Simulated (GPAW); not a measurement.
**3d dopants in ZnTe: moments across the series**

One cation of ZnTe is replaced by one 3d element after another. What moment does each carry?

Calculated with GPAW 26.7.0; PBE; plane waves with GPAW's PAW setups, scalar-relativistic.

### Step 1. The structure

Symmetry: P-42m, No. 111, tetragonal system. Conventional cell: a = 12.208 Å, b = 12.208 Å, c = 6.104 Å, α = 90.00°, β = 90.00°, γ = 90.00°. Nearest to Ti lie 4 Te at 2.64 Å. Te has 1 Ti at 2.64 Å and 3 Zn at 2.64 Å nearest. Zn has 4 Te at 2.64 Å nearest. Nearest to Te lie 4 Zn at 2.64 Å. Nearest to Te lie 4 Zn at 2.64 Å. Model cell: substitutional dopants on the host's lattice, its constants typed without a cited source, atoms not relaxed. Farther neighbours and most contacts between anions are not listed.

This is the first member shown.

### Step 2. The first member

This run shows input and output; the others differ as the table says.

Input file order1.py:

```python
import json
import numpy as np
from ase import Atoms
from ase.parallel import paropen, parprint
from gpaw import GPAW

atoms = Atoms(['Ti', 'Te', 'Zn', 'Te', 'Zn', 'Te', 'Zn', 'Te', 'Zn', 'Te', 'Zn', 'Te', 'Zn', 'Te', 'Zn', 'Te', 'Zn', 'Te', 'Zn', 'Te', 'Zn', 'Te', 'Zn', 'Te', 'Zn', 'Te', 'Zn', 'Te', 'Zn', 'Te', 'Zn', 'Te'],
    cell=[[12.208, 0.0, 0.0],
         [0.0, 12.208, 0.0],
         [0.0, 0.0, 6.104]],
    scaled_positions=[[0.0, 0.0, 0.0],
         [0.125, 0.125, 0.25],
         [0.0, 0.25, 0.5],
         [0.125, 0.375, 0.75],
         [0.25, 0.0, 0.5],
         [0.375, 0.125, 0.75],
         [0.25, 0.25, 0.0],
         [0.375, 0.375, 0.25],
         [0.0, 0.5, 0.0],
         [0.125, 0.625, 0.25],
         [0.0, 0.75, 0.5],
         [0.125, 0.875, 0.75],
         [0.25, 0.5, 0.5],
         [0.375, 0.625, 0.75],
         [0.25, 0.75, 0.0],
         [0.375, 0.875, 0.25],
         [0.5, 0.0, 0.0],
         [0.625, 0.125, 0.25],
         [0.5, 0.25, 0.5],
         [0.625, 0.375, 0.75],
         [0.75, 0.0, 0.5],
         [0.875, 0.125, 0.75],
         [0.75, 0.25, 0.0],
         [0.875, 0.375, 0.25],
         [0.5, 0.5, 0.0],
         [0.625, 0.625, 0.25],
         [0.5, 0.75, 0.5],
         [0.625, 0.875, 0.75],
         [0.75, 0.5, 0.5],
         [0.875, 0.625, 0.75],
         [0.75, 0.75, 0.0],
         [0.875, 0.875, 0.25]],
    pbc=True,
    magmoms=[1.0, 0.0, 0.0, 0.0, 0.0, 0.0, 0.0, 0.0, 0.0, 0.0, 0.0, 0.0, 0.0, 0.0, 0.0, 0.0, 0.0, 0.0, 0.0, 0.0, 0.0, 0.0, 0.0, 0.0, 0.0, 0.0, 0.0, 0.0, 0.0, 0.0, 0.0, 0.0])
atoms.calc = GPAW(mode={'name': 'pw', 'ecut': 450},
    xc='PBE',
    kpts={'size': (3, 3, 5), 'gamma': True},
    occupations={'name': 'fermi-dirac', 'width': 0.05},
    convergence={'density': 1e-05, 'energy': 1e-05},
    maxiter=200,
    mixer={'name': 'pulay', 'beta': 0.05, 'nmaxold': 6, 'weight': 50},
    symmetry={'tolerance': 1e-4},
    txt='order1.txt')
e = atoms.get_potential_energy(force_consistent=True)
res = {'free_energy': e, 'energy_sigma0': atoms.get_potential_energy(), 'fermi_energy': atoms.calc.get_fermi_level()}
res['moments'] = atoms.get_magnetic_moments().tolist()
res['total'] = atoms.get_magnetic_moment()
parprint('site moments (muB):', np.round(res['moments'], 3))
parprint(f"total moment: {res['total']:.3f} muB")
parprint(f'free energy: {e:.6f} eV')
atoms.calc.write('order1.gpw')
with paropen('results.json', 'w') as f:
    json.dump(res, f)
```

Started as:

```
> OMP_NUM_THREADS=1 mpirun -n 4 gpaw python order1.py > order1.log
```

Numbers of over 12 decimals in the logs are rounded to 6 here.

What it wrote:

```text
site moments (muB): [ 1.187e+00 -1.300e-02  1.800e-02  2.000e-03  1.800e-02  2.000e-03
  1.000e-02  1.000e-03  1.000e-03  2.000e-03  1.800e-02 -1.300e-02
  1.000e-03  1.000e-03  1.000e-02  2.000e-03  1.000e-03  2.000e-03
  1.000e-03  1.000e-03  1.800e-02 -1.300e-02  1.000e-02  2.000e-03
  1.000e-03  1.000e-03  1.000e-03  2.000e-03  1.000e-03  2.000e-03
  1.000e-02 -1.300e-02]
total moment: 1.988 muB
free energy: -89.512406 eV

--- order1.txt ---
Input parameters:
  mode=PW(ecut=450),
  convergence={'density': 1e-05, 'energy': 1e-05},
  kpts=MonkhorstPack(size=(3, 3, 5), gamma=True),
  maxiter=200,
  mixer=Pulay(name='pulay', nmaxold=6, beta=0.05, weight=50, sigma=0.015, g_ss=None),
  occupations=Occupations(name='fermi-dirac', width=0.05),
  symmetry=Symmetry(tolerance=0.0001),
  xc=XC(name='PBE')

Diagonalizing LCAO Hamiltonian
Converting LCAO to pw mode
        .-----------------------------.
       /|                             |
      / |                             |
     /  |  Te             Te          |
    /   |        Te             Te    |
   /  Zn|            Zn               |
  /    Te         Te  Te         Te   |
 *      .---Zn-------------Zn---------.
 |     / Te  Te         Te  Te       /
 | Zn /       Zn  Zn         Zn     /
 |   Zn  Zn    Te  Zn   Zn    Te   /
 |  / Te             Te           /
 | /      Zn             Zn      /
 |/                             /
 Ti-------------Zn-------------*

Atoms  # Å, Bohr magnetons
|    | symbol |         x |         y |        z |    initial magnetic moments |
|----|--------|-----------|-----------|----------|-----------------------------|
[...]
Free energy:     -89.512406
  Extrapolated:    -89.509789

dipole moment: (-108.182033, -108.182033, -100.566380)  # |e|*Ang

Total magnetic moment: (0.000000, 0.000000, 1.987594)

Local magnetic moments
|        x |        y |         z |
|----------|----------|-----------|
| 0.000000 | 0.000000 |  1.186749 |  # Ti   0
| 0.000000 | 0.000000 | -0.013042 |  # Te   1
| 0.000000 | 0.000000 |  0.018068 |  # Zn   2
| 0.000000 | 0.000000 |  0.002217 |  # Te   3
| 0.000000 | 0.000000 |  0.018068 |  # Zn   4
[...]
| 0.000000 | 0.000000 |  0.000710 |  # Zn  28
| 0.000000 | 0.000000 |  0.002217 |  # Te  29
| 0.000000 | 0.000000 |  0.009741 |  # Zn  30
| 0.000000 | 0.000000 | -0.013042 |  # Te  31

Fermi level: 5.380
Eigenvalues  # (at kpt = [0.000, 0.000, 0.000])
| band index |      eig [eV] | occ [0-1] |      eig [eV] | occ [0-1] |
|------------|---------------|-----------|---------------|-----------|
|          0 |       -52.139 |     1.000 |       -50.877 |     1.000 |
|        ... |               |           |               |           |
|        136 |         2.978 |     1.000 |         3.050 |     1.000 |
|        137 |         3.054 |     1.000 |         3.080 |     1.000 |
|        138 |         3.054 |     1.000 |         3.080 |     1.000 |
|        139 |         3.120 |     1.000 |         3.125 |     1.000 |
[...]
|        149 |         6.466 |     0.000 |         6.474 |     0.000 |
|        150 |         6.524 |     0.000 |         6.624 |     0.000 |
|        151 |         6.588 |     0.000 |         6.696 |     0.000 |
|        ... |               |           |               |           |
|        177 |         9.364 |     0.000 |         9.466 |     0.000 |

Gap: 0.183 eV
Transition (v -> c):
  (s=0, k=2, n=144, [0.00, 0.00, 0.40]) -> (s=0, k=0, n=145, [0.00, 0.00, 0.00])
Direct/indirect transitions are different
Direct gap: 0.521 eV
Transition at: (s=0, k=0, n=144, [0.00, 0.00, 0.00])

[key lines of the parts left out:]
Converged in 27 steps
```

It took 25 min on 4 MPI ranks of Arm Neoverse V1, shared host; peak memory 3.4 GiB.

After 27 cycles the largest moment stands at 1.19 μB.

### Step 3. The series

All use a 3×3×5 mesh. Each dopant starts with a moment; a run without spin polarisation gives the energy that the moment gains.

```
dopant  moment in its sphere (μB)  net moment (μB a cell)  largest moment elsewhere (μB)  gain by spin polarisation (meV)
    Ti                      +1.19                    1.99                          +0.02                              437
     V                      +2.32                    3.00                          -0.03                              796
    Cr                      +3.33                    4.00                          -0.03                             1583
    Mn                      +4.00                    5.00                          +0.02                             2393
    Fe                      +3.08                    4.00                          +0.03                             1557
    Co                      +2.09                    3.00                          +0.05                             1041
```

### Step 4. What came out

```
largest net moment                  : 5.00 μB (Mn)
within 0.02 of a whole number of μB : Ti 1.99, V 3.00, Cr 4.00, Mn 5.00, Fe 4.00, Co 3.00
no settled moment                   : none
```

The net moment is largest for Mn, 5.00 μB; every dopant keeps a moment. Ti, V, Cr, Mn, Fe and Co give a whole number of μB, as a fixed count of unpaired electrons does. Each dopant had one start, so another spin state can lie lower; in so small a cell the dopant levels widen into bands, and with the smearing this can quench a moment. The atoms were not relaxed, which can shift moments and couplings. Trends hold for the rows shown; the series may have further members. Spin–orbit coupling is left out.

[Logs and program files are shortened in this print: banners, set-up blocks, solver, clock and traceback lines can be left out without a mark of their own.]

[Logs are printed without paths, hosts, clocks, repeated set-up lines and the standing remarks that a program may print on its own settings, such as how far it seeks lower states.]

[Hosts, paths, dates, database ids (printed as entryN), source tags and the programs' standing remarks are cut or masked in the printed files.]

[Where a cell is said to come from a database of computed structures, the database is the Materials Project.]
